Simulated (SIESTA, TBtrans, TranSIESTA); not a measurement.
# 11 atomic layers of Ge(001), Ge-terminated, between Pd(100) leads (relaxed at zero bias, lead layers held): electron transport, part 2 of 3

A study of how the conductance of 11 atomic layers of Ge(001), Ge-terminated, between Pd(100) leads (relaxed at zero bias, lead layers held) changes with the level of theory. The current runs along the third cell vector; the first and last atoms are layers of the leads.

SIESTA 5.4.2, TranSIESTA 5.4.2 and TBtrans 5.4.2; PBE, numerical atomic orbitals (DZP), PseudoDojo norm-conserving files converted to PSML; other levels are named step by step (the session's first sound run).

So far. Step 4 (The junction at zero bias): The cycle met its tolerances with 335 electrons missing, so this case is not a sound solution and its transmission is not used. The charge balance is the check that shows it. Step 5 (The junction at zero bias, case periodic cell): Counted from each run's Fermi level, the end layer's on-site energies lie 0.011 eV from those of the bulk electrode, a small step on average.

In doubt: a PseudoDojo file used here is known to give poor structures and forces (steps 6, 7, 8), which bears on pressures, cells, forces and phonons.

### Step 6. T(E) at 0 V

This step: PBE, numerical atomic orbitals (DZP), PseudoDojo norm-conserving files converted to PSML; Hamiltonian of the periodic cell between leads' self-energies (TBtrans 5.4.2).

T(E) comes from the Green function of the saved Hamiltonian with both leads attached, energy by energy.

Contents of TBT.fdf:

```
TS.Voltage 0 eV
TBT.HS DEV.TSHS
%block TBT.k
  14 0 0 0.0
  0 14 0 0.0
  0 0 1 0.0
%endblock TBT.k
%block TBT.Contour.line
  from -0.62 eV to 0.62 eV
  delta 0.04 eV
  method mid-rule
%endblock TBT.Contour.line
TBT.T.Bulk true
TBT.DOS.Gf true
TBT.T.Eig 0
TBT.Elecs.Eta 0.0001 eV
%include DEV.fdf
```

Launch:

```
OMP_NUM_THREADS=1 mpirun -n 4 tbtrans TBT.fdf > periodic.tbt0.out
```

It took 5 min on 4 MPI ranks of Arm Neoverse V1, shared host; peak memory 0.25 GiB.

Numbers from this step:

- transmission at the Fermi level: 0.1796
- open channels of the lead: 3.163
- conductance: 0.1757 G₀
- conductance per area: 8.77e13 S/m²

One spin. The transmission by energy, zero at the Fermi level:

```csv
energy (eV),transmission
-0.600,0.214
-0.560,0.215
-0.520,0.200
-0.480,0.193
-0.440,0.206
-0.400,0.200
-0.360,0.197
-0.320,0.193
-0.280,0.214
-0.240,0.190
-0.200,0.193
-0.160,0.186
-0.120,0.205
-0.080,0.206
-0.040,0.182
0.000,0.180
0.040,0.158
0.080,0.163
0.120,0.154
0.160,0.127
0.200,0.101
0.240,0.0872
0.280,0.0834
0.320,0.0865
0.360,0.0748
0.400,0.0730
0.440,0.0761
0.480,0.0916
0.520,0.103
0.560,0.119
0.600,0.116
```

At the mean Fermi level; k in fractions of b1, b2. Transmission by k, the first 40 of 100 rows:

```csv
k1,k2,weight,t
-0.4286,0,0.0102,0.3523
-0.3571,0,0.0102,0.3781
-0.2857,0,0.0102,0.1818
-0.2143,0,0.0102,0.2722
-0.1429,0,0.0102,0.2055
-0.07143,0,0.0102,0.8522
0,0,0.005102,0.7709
0.5,0,0.005102,0.4764
-0.4286,0.07143,0.0102,0.2629
-0.3571,0.07143,0.0102,0.1932
-0.2857,0.07143,0.0102,0.3805
-0.2143,0.07143,0.0102,0.5066
-0.1429,0.07143,0.0102,0.4914
-0.07143,0.07143,0.0102,1.358
0,0.07143,0.0102,0.8766
0.07143,0.07143,0.0102,1.358
0.1429,0.07143,0.0102,0.4914
0.2143,0.07143,0.0102,0.5066
0.2857,0.07143,0.0102,0.3805
0.3571,0.07143,0.0102,0.1932
0.4286,0.07143,0.0102,0.2629
0.5,0.07143,0.0102,0.4219
-0.4286,0.1429,0.0102,0.006184
-0.3571,0.1429,0.0102,0.008761
-0.2857,0.1429,0.0102,0.009396
-0.2143,0.1429,0.0102,0.08809
-0.1429,0.1429,0.0102,0.4114
-0.07143,0.1429,0.0102,0.4699
0,0.1429,0.0102,0.2066
0.07143,0.1429,0.0102,0.4699
0.1429,0.1429,0.0102,0.4114
0.2143,0.1429,0.0102,0.08809
0.2857,0.1429,0.0102,0.009396
0.3571,0.1429,0.0102,0.008761
0.4286,0.1429,0.0102,0.006184
0.5,0.1429,0.0102,0.01394
-0.4286,0.2143,0.0102,2.72e-4
-0.3571,0.2143,0.0102,3.14e-4
-0.2857,0.2143,0.0102,0.007959
-0.2143,0.2143,0.0102,0.00677
```

Mulliken DOS an atom, one spin over height of the atomic layer and energy from the Fermi level.

Values in states/eV, 22 rows by 16 columns, each cell a mean:
```
5.48 0.04 0.14 0.10 0.07 0.06 0.04 0.04 0.04 0.05 0.07 0.09 0.15 0.18 0.17 0.13
1.82 0.09 0.14 0.09 0.07 0.05 0.04 0.04 0.04 0.05 0.07 0.09 0.14 0.18 0.17 0.15
3.92 0.02 0.11 0.09 0.06 0.05 0.03 0.03 0.03 0.05 0.06 0.09 0.13 0.18 0.18 0.17
1.84 0.07 0.11 0.08 0.06 0.04 0.03 0.03 0.03 0.04 0.06 0.08 0.12 0.17 0.16 0.14
1.58 0.09 0.12 0.09 0.06 0.05 0.04 0.04 0.04 0.05 0.06 0.09 0.12 0.16 0.14 0.12
1.55 0.08 0.10 0.08 0.06 0.04 0.03 0.03 0.03 0.04 0.06 0.08 0.11 0.15 0.14 0.12
1.84 0.09 0.11 0.08 0.06 0.04 0.03 0.03 0.03 0.04 0.06 0.08 0.11 0.17 0.62 0.18
2.08 0.14 0.16 0.20 0.09 0.10 0.06 0.07 0.06 0.10 0.09 0.21 0.17 0.22 0.73 0.53
1.90 0.13 0.13 0.15 0.07 0.06 0.04 0.04 0.04 0.06 0.07 0.15 0.14 0.21 0.41 0.56
2.51 0.16 0.14 0.18 0.07 0.07 0.05 0.05 0.05 0.07 0.09 0.22 0.19 0.40 1.11 1.19
3.47 0.14 0.13 0.19 0.07 0.06 0.05 0.04 0.05 0.06 0.07 0.18 0.14 0.30 0.78 1.15
4.98 0.25 0.13 0.19 0.07 0.06 0.05 0.04 0.05 0.06 0.07 0.18 0.13 0.40 0.88 1.34
5.38 0.42 0.12 0.19 0.08 0.08 0.06 0.06 0.07 0.08 0.09 0.19 0.14 1.01 1.33 1.78
4.33 0.38 0.13 0.18 0.09 0.07 0.06 0.05 0.06 0.07 0.09 0.18 0.14 0.56 1.32 1.98
4.14 0.43 0.12 0.16 0.09 0.07 0.06 0.04 0.06 0.07 0.09 0.17 0.13 0.61 1.28 1.75
5.79 0.64 0.12 0.18 0.10 0.08 0.08 0.06 0.07 0.08 0.10 0.18 0.12 0.71 1.29 1.43
5.52 0.56 0.11 0.19 0.11 0.09 0.08 0.06 0.08 0.09 0.11 0.20 0.12 0.69 1.26 1.28
3.52 0.47 0.11 0.18 0.11 0.09 0.09 0.06 0.09 0.09 0.11 0.19 0.11 0.61 1.16 1.14
3.51 0.58 0.14 0.27 0.13 0.11 0.12 0.07 0.11 0.11 0.13 0.26 0.14 0.72 1.27 1.17
3.27 0.53 0.12 0.21 0.11 0.09 0.08 0.06 0.08 0.09 0.11 0.20 0.13 0.64 1.15 0.98
3.04 0.54 0.12 0.20 0.12 0.09 0.10 0.07 0.10 0.09 0.12 0.20 0.13 0.65 1.15 0.84
3.04 0.55 0.14 0.23 0.11 0.09 0.09 0.06 0.09 0.09 0.11 0.23 0.14 0.66 1.14 0.85
```
Columns: height of the atomic layer (Å) from 8.87 to 33.2 (not evenly spaced); rows upwards: energy from the Fermi level (eV) from -0.6 to 0.6.

One spin. The open channels of the lead by energy, zero at the Fermi level:

energy (eV), open channels of the lead and a bar from the least value:
```
   -0.600       4.65 ############################
   -0.560       4.42 ##########################
   -0.520       4.45 ##########################
   -0.480       4.57 ###########################
   -0.440       4.55 ###########################
   -0.400       4.77 #############################
   -0.360       4.65 ############################
   -0.320       4.73 ############################
   -0.280       4.79 #############################
   -0.240       4.61 ###########################
   -0.200       4.65 ############################
   -0.160       4.95 ##############################
   -0.120       4.61 ###########################
   -0.080       4.26 ########################
   -0.040       3.65 ####################
    0.000       3.16 ################
    0.040       2.69 ############
    0.080       2.27 #########
    0.120       1.98 ######
    0.160       1.98 ######
    0.200       1.68 ####
    0.240       1.47 ##
    0.280       1.19 
    0.320       1.19 
    0.360       1.19 
    0.400       1.23 
    0.440       1.31 #
    0.480       1.31 #
    0.520       1.31 #
    0.560       1.29 #
    0.600       1.29 #
```

One spin; device region. Table of density of states, device by energy, zero at the Fermi level; read off at these points:

```csv
energy (eV),"density of states, device (states/eV)"
-0.600,13.9
-0.560,13.8
-0.520,13.8
-0.480,14.1
-0.440,16.5
-0.400,15.5
-0.360,14.7
-0.320,17.4
-0.280,25.1
-0.240,18.2
-0.200,17.2
-0.160,18.0
-0.120,18.5
-0.080,22.0
-0.040,18.2
0.000,14.0
0.040,12.0
0.080,13.2
0.120,7.82
0.160,6.88
0.200,9.35
0.240,7.47
0.280,4.83
0.320,4.70
0.360,4.94
0.400,4.96
0.440,5.86
0.480,10.9
0.520,5.95
0.560,5.17
0.600,15.3
```

The conductance is 0.176 G0. The layers next to the electrodes carry up to 12 times the density of states of their neighbours, as a mean over the energy window, which a clean join to the bulk electrodes would not give, so these densities of states aren't the junction's own. In two junctions of this kind that were run again with their own Hamiltonian in the electrode layers, the excess vanished and the conductance moved by 4 and 5 % (one of them with a smaller broadening too); single k-points can move more. By hand: With G0 = 2e²/h = 77.48 µS, G = 0.176 × 77.48 µS = 13.6 µS, a resistance of 73.5 kΩ a cell. Per area that is a resistance of 0.0114 Ω µm², or 10.8 fΩ m² once the contact resistance of the lead's 3.189 channels (thermal mean) is taken off.

### Step 7. The junction at zero bias, case basis SZP, periodic cell

This step: PBE, numerical atomic orbitals (SZP), PseudoDojo norm-conserving files converted to PSML; periodic run of the junction (SIESTA 5.4.2).

Changed here: basis SZP, periodic cell. A smaller basis is cheaper as a rule and a larger one more complete; the conductance shows what that is worth. The electrode was run again at this level first.

Contents of DEV.fdf:

```
SystemLabel DEV
NumberOfAtoms 37
NumberOfSpecies 2
%block ChemicalSpeciesLabel
  1 46 Pd
  2 32 Ge
%endblock ChemicalSpeciesLabel
LatticeConstant 1.0 Ang
%block LatticeVectors
  3.940000 0.000000 0.000000
  0.000000 3.940000 0.000000
  0.000000 0.000000 42.067438
%endblock LatticeVectors
AtomicCoordinatesFormat Ang
%block AtomicCoordinatesAndAtomicSpecies
  0.000000 0.000000 0.985000 1
  1.970000 1.970000 0.985000 1
  1.970000 0.000000 2.955000 1
  0.000000 1.970000 2.955000 1
  0.000000 0.000000 4.925000 1
  1.970000 1.970000 4.925000 1
  1.970000 0.000000 6.895000 1
  0.000000 1.970000 6.895000 1
  0.000000 -0.000000 8.883955 1
  1.970000 1.970000 8.860798 1
  1.970000 0.000000 10.833000 1
  0.000000 1.970000 10.911471 1
  -0.000000 0.000000 12.451842 2
  1.970000 -0.000000 14.116220 2
  1.970000 1.970000 15.603655 2
  -0.000000 1.970000 17.106105 2
  -0.000000 -0.000000 18.575736 2
  1.970000 0.000000 20.048583 2
  1.970000 1.970000 21.521584 2
  0.000000 1.970000 22.991274 2
  -0.000000 0.000000 24.494014 2
  1.970000 0.000000 25.982115 2
  1.970000 1.970000 27.645747 2
  1.970000 0.000000 29.266254 1
  -0.000000 1.970000 29.187688 1
  0.000000 0.000000 31.239906 1
  1.970000 1.970000 31.216229 1
  1.970000 0.000000 33.196864 1
  -0.000000 1.970000 33.211734 1
  0.000000 0.000000 35.172438 1
  1.970000 1.970000 35.172438 1
  1.970000 0.000000 37.142438 1
  0.000000 1.970000 37.142438 1
  0.000000 0.000000 39.112438 1
  1.970000 1.970000 39.112438 1
  1.970000 0.000000 41.082438 1
  0.000000 1.970000 41.082438 1
%endblock AtomicCoordinatesAndAtomicSpecies
XC.Functional GGA
XC.Authors PBE
PAO.BasisSize SZP
PAO.EnergyShift 0.01 Ry
PAO.SplitNorm 0.15
Mesh.Cutoff 300 Ry
ElectronicTemperature 300 K
Spin non-polarized
MaxSCFIterations 200
SCF.MustConverge true
SCF.DM.Tolerance 0.0001
SCF.H.Tolerance 0.001 eV
SCF.Mixer.Method Pulay
SCF.Mixer.Weight 0.05
SCF.Mixer.History 10
WriteMullikenPop 1
%block kgrid.MonkhorstPack
  8 0 0 0.0
  0 8 0 0.0
  0 0 2 0.0
%endblock kgrid.MonkhorstPack
%block TS.Elecs
  Left
  Right
%endblock TS.Elecs
%block TS.Elec.Left
  HS ELEC.TSHS
  DM-init bulk
  chemical-potential Left
  semi-inf-direction -A3
  electrode-position 1
  bulk true
  Eta 0.0001 eV
  Out-of-core true
  tbt.Out-of-core false
%endblock TS.Elec.Left
%block TS.Elec.Right
  HS ELEC.TSHS
  DM-init bulk
  chemical-potential Right
  semi-inf-direction +A3
  electrode-position end -1
  bulk true
  Eta 0.0001 eV
  Out-of-core true
  tbt.Out-of-core false
%endblock TS.Elec.Right
%block TS.ChemPots
  Left
  Right
%endblock TS.ChemPots
%block TS.ChemPot.Left
  mu V/2
  contour.eq
    begin
      C-Left
      T-Left
    end
%endblock TS.ChemPot.Left
%block TS.Contour.C-Left
  part circle
  from -110.0 eV + V/2 to -10 kT + V/2
  points 40
  method g-legendre
%endblock TS.Contour.C-Left
%block TS.Contour.T-Left
  part tail
  from prev to inf
  points 10
  method g-fermi
%endblock TS.Contour.T-Left
%block TS.ChemPot.Right
  mu -V/2
  contour.eq
    begin
      C-Right
      T-Right
    end
%endblock TS.ChemPot.Right
%block TS.Contour.C-Right
  part circle
  from -110.0 eV - V/2 to -10 kT - V/2
  points 40
  method g-legendre
%endblock TS.Contour.C-Right
%block TS.Contour.T-Right
  part tail
  from prev to inf
  points 10
  method g-fermi
%endblock TS.Contour.T-Right
TS.Elecs.Neglect.Principal true
TS.Contours.Eq.Pole 2.5 eV
%block TS.Contours.nEq
  neq
%endblock TS.Contours.nEq
%block TS.Contour.nEq.neq
  part line
  from -|V|/2 - 5 kT to |V|/2 + 5 kT
  delta 0.02 eV
  method mid-rule
%endblock TS.Contour.nEq.neq
Diag.ParallelOverK true
SaveElectrostaticPotential true
DM.UseSaveDM true
SolutionMethod diagon
TS.HS.Save true
```

Launch:

```
OMP_NUM_THREADS=1 mpirun -n 4 siesta DEV.fdf > szp.scf0.out
```

It took 7 min on 4 MPI ranks; peak memory 1.4 GiB.

Counted from each run's Fermi level, the end layer's on-site energies lie 0.019 eV from those of the bulk electrode, a small step on average. The largest force on an atom between the electrode layers is 0.33 eV/Å.

### Step 8. T(E) at 0 V (run 2)

This step: PBE, numerical atomic orbitals (SZP), PseudoDojo norm-conserving files converted to PSML; Hamiltonian of the periodic cell between leads' self-energies (TBtrans 5.4.2).

TBT.fdf is that of step 6.

Launch:

```
OMP_NUM_THREADS=1 mpirun -n 4 tbtrans TBT.fdf > szp.tbt0.out
```

It took 1.7 min on 4 MPI ranks; peak memory 0.22 GiB.

One spin. Transmission against energy, zero at the Fermi level:

energy (eV), transmission and a bar from the least value:
```
   -0.600      0.199 ############################
   -0.560      0.210 ##############################
   -0.520      0.188 #########################
   -0.480      0.177 #######################
   -0.440      0.197 ###########################
   -0.400      0.195 ###########################
   -0.360      0.194 ###########################
   -0.320      0.185 #########################
   -0.280      0.202 ############################
   -0.240      0.186 #########################
   -0.200      0.184 ########################
   -0.160      0.179 ########################
   -0.120      0.189 ##########################
   -0.080      0.178 #######################
   -0.040      0.171 ######################
    0.000      0.167 #####################
    0.040      0.157 ###################
    0.080      0.153 ##################
    0.120      0.131 #############
    0.160      0.106 ########
    0.200      0.102 #######
    0.240      0.094 #####
    0.280      0.084 ###
    0.320      0.082 ##
    0.360      0.070 
    0.400      0.075 #
    0.440      0.078 ##
    0.480      0.077 #
    0.520      0.089 ####
    0.560      0.091 ####
    0.600      0.088 ####
```

The conductance is 0.165 G0, 6.0 % under that of the case periodic cell. The thermopower is positive, since T(E) falls through the Fermi level. Per area that is a resistance of 0.0121 Ω µm², or 11.5 fΩ m² once the contact resistance of the lead's 3.059 channels (thermal mean) is taken off.

### Step 9. Self-consistent junction, 0 V, case functional LDA, periodic cell

This step: LDA, numerical atomic orbitals (DZP), PseudoDojo norm-conserving files converted to PSML; periodic run of the junction (SIESTA 5.4.2).

Changed here: functional LDA, periodic cell. The functional moves the levels of the channel against the Fermi level. The electrode was run again at this level first.

DEV.fdf, as its differences from that of step 7:

```diff
@@ -53,5 +53,5 @@
 %endblock AtomicCoordinatesAndAtomicSpecies
-XC.Functional GGA
-XC.Authors PBE
-PAO.BasisSize SZP
+XC.Functional LDA
+XC.Authors PW92
+PAO.BasisSize DZP
 PAO.EnergyShift 0.01 Ry
@@ -86,3 +86,3 @@
   Eta 0.0001 eV
-  Out-of-core true
+  Out-of-core false
   tbt.Out-of-core false
@@ -97,3 +97,3 @@
   Eta 0.0001 eV
-  Out-of-core true
+  Out-of-core false
   tbt.Out-of-core false
```

Launch:

```
OMP_NUM_THREADS=1 mpirun -n 4 siesta DEV.fdf > lda.scf0.out
```

The job ended after 15 min (4 MPI ranks; peak memory 1.7 GiB).

Counted from each run's Fermi level, the end layer's on-site energies lie 0.010 eV from those of the bulk electrode, a small step on average. The largest force on an atom between the electrode layers is 0.34 eV/Å.

### Step 10. T(E) at 0 V (run 3)

This step: LDA, numerical atomic orbitals (DZP), PseudoDojo norm-conserving files converted to PSML; Hamiltonian of the periodic cell between leads' self-energies (TBtrans 5.4.2).

TBT.fdf is that of step 8.

Launch:

```
OMP_NUM_THREADS=1 mpirun -n 4 tbtrans TBT.fdf > lda.tbt0.out
```

Elapsed: 5.3 min, on 4 MPI ranks; peak memory 0.25 GiB.

One spin. Table of transmission by energy, zero at the Fermi level:

```csv
energy (eV),transmission
-0.600,0.221
-0.560,0.227
-0.480,0.197
-0.440,0.205
-0.360,0.231
-0.320,0.210
-0.280,0.235
-0.240,0.212
-0.200,0.210
-0.160,0.201
-0.080,0.223
-0.040,0.212
0.000,0.207
0.040,0.184
0.080,0.188
0.160,0.135
0.200,0.0910
0.240,0.0988
0.320,0.0961
0.360,0.102
0.440,0.109
0.480,0.124
0.520,0.136
0.560,0.135
0.600,0.125
```

The conductance is 0.202 G0, 15 % over that of the case periodic cell. The layers next to the electrodes carry up to 15 times the density of states of their neighbours, as a mean over the energy window, which a clean join to the bulk electrodes would not give, so these densities of states aren't the junction's own. In two junctions of this kind that were run again with their own Hamiltonian in the electrode layers, the excess vanished and the conductance moved by 4 and 5 % (one of them with a smaller broadening too); single k-points can move more. Per area that is a resistance of 0.00994 Ω µm², or 9.33 fΩ m² once the contact resistance of the lead's 3.318 channels (thermal mean) is taken off.

[end of part 2 of 3]

[Logs are printed without paths, hosts, clocks, repeated set-up lines and the standing remarks that a program may print on its own settings, such as how far it seeks lower states.]

[Hosts, paths, dates, database ids (printed as entryN), source tags and the programs' standing remarks are cut or masked in the printed files.]
